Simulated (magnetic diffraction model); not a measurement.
## Sr3Co2S6 below its ordering temperature

Space group P-1 (no. 2), a = 7.6350 Å, b = 7.6460 Å, c = 7.6530 Å, α = 92.73°, β = 94.59°, γ = 94.52°.

```csv
site,atom,x,y,z
2i,Sr,0.8803,0.6162,0.2508
2i,Sr,0.6225,0.2481,0.8731
2i,Sr,0.2434,0.8787,0.6146
2i,Co,0.2560,0.2525,0.2501
1a,Co,0,0,0
1h,Co,1/2,1/2,1/2
2i,S,0.0264,0.7230,0.9071
2i,S,0.7068,0.9077,0.0332
2i,S,0.9048,0.0396,0.7200
2i,S,0.5298,0.4082,0.2222
2i,S,0.4019,0.2149,0.5341
2i,S,0.2198,0.5394,0.4101
```

This is a made-up structure (elements placed in a structure type, unrelaxed), so the numbers test the method and describe no known phase.

Only Co is taken to order (form factors of Co3+); orders and moment sizes are assumed, and not adapted to the symmetry. Radiation: neutrons of λ = 2.41 Å, 2° to 35°; isotropic B of 0.26 Å² (Sr), 0.29 Å² (Co) and 0.39 Å² (S). Simulated constant-wavelength pattern: nuclear and magnetic terms add, the magnetic one as |2.695 fm × Σ f S⊥ exp(2πi Q·r) exp(−B s²)|², summed over all Q at one angle with the factor 1/(sin²θ cos θ). For a modulated order the moment at position r is S exp(−2πi k·r) + c.c., with S = m/2 for a sine wave of amplitude m and S = m(u + iv)/2 for moments turning in a plane, u and v being orthogonal unit vectors in it; the phase factor of the sum at Q = H + k is then exp(2πi H·r). Free-ion form factors, Sears's scattering lengths of 1992, no absorption; a label names one of the reflections at its angle. The strongest nuclear line in the range is 100, and lines under 0.2 are left out.

Above the ordering temperature:

```
2θ (°)     index      I
 18.20   (0 0 1)    2.4
 24.78  (1 0 -1)    4.4
 24.81  (1 -1 0)   12.7
 25.14  (0 1 -1)   12.1
 26.57   (0 1 1)  100.0
 27.00   (1 1 0)   83.2
 27.00   (1 0 1)   53.8
 34.20   (1 1 1)    3.4
```

Below it (cell unchanged):

| 2θ (°) | I |
| --- | --- |
| 13.69 | 0.5 |
| 18.20 | 2.4 |
| 23.77 | 1183.8 |
| 24.78 | 4.4 |
| 24.81 | 12.7 |
| 25.14 | 12.1 |
| 26.44 | 531.4 |
| 26.57 | 100.0 |
| 27.00 | 83.2 |
| 27.00 | 53.8 |
| 27.50 | 487.7 |
| 28.73 | 0.3 |
| 30.62 | 364.5 |
| 30.63 | 255.8 |
| 31.42 | 0.2 |
| 32.29 | 226.2 |
| 34.20 | 3.4 |

**Question.** Find the propagation vector, then choose among these models:
A. moments turning in the plane of [010] and [001], 3.26 μB on Co; signs + at (0.2560, 0.2525, 0.2501), + at (0.7440, 0.7475, 0.7499), − at (0, 0, 0), − at (1/2, 1/2, 1/2)
B. moments turning in the plane of [100] and [001], 3.26 μB on Co; signs + at (0.2560, 0.2525, 0.2501), + at (0.7440, 0.7475, 0.7499), − at (0, 0, 0), − at (1/2, 1/2, 1/2)
C. a sine wave with moments along [010] (amplitudes given), 3.26 μB on Co; signs + at (0.2560, 0.2525, 0.2501), + at (0.7440, 0.7475, 0.7499), − at (0, 0, 0), − at (1/2, 1/2, 1/2)
D. moments turning in the plane of [100] and [010], 3.26 μB on Co; signs + at (0.2560, 0.2525, 0.2501), + at (0.7440, 0.7475, 0.7499), − at (0, 0, 0), − at (1/2, 1/2, 1/2)

The new lines index as (3/4 0 0) at 13.69°, (3/4 1 0) at 23.77°, (-1/4 1 1) at 26.44° and (1/4 1 1) at 27.50°, that is as H ± k with k = (1/4 0 0). Satellites come in pairs about each point of the reciprocal lattice.

Magnetic intensity, observed (below minus above) and for each model:

| 2θ (°) | index | observed | A | B | C | D |
| --- | --- | --- | --- | --- | --- | --- |
| 13.69 | (3/4 0 0) | 0.5 | 1.0 | 0.5 | 0.5 | 0.5 |
| 23.77 | (3/4 1 0) | 1183.8 | 1250.9 | 1183.8 | 625.9 | 1184.1 |
| 26.44 | (-1/4 1 1) | 531.4 | 352.7 | 531.4 | 184.5 | 531.0 |
| 27.50 | (1/4 1 1) | 487.7 | 347.4 | 487.7 | 180.6 | 487.6 |
| 30.62 | (5/4 1 0) | 364.5 | 416.4 | 364.5 | 163.2 | 255.8 |
| 30.63 | (5/4 0 1) | 255.8 | 416.7 | 255.8 | 253.5 | 364.7 |
| 32.29 | (7/4 0 0) | 226.2 | 449.2 | 226.2 | 224.6 | 226.2 |

Model B matches.

The structure used: k = (1/4 0 0), moments turning in the plane of [100] and [001], 3.26 μB on Co; signs + at (0.2560, 0.2525, 0.2501), + at (0.7440, 0.7475, 0.7499), − at (0, 0, 0), − at (1/2, 1/2, 1/2).

[Logs are printed without paths, hosts, clocks, repeated set-up lines and the standing remarks that a program may print on its own settings, such as how far it seeks lower states.]
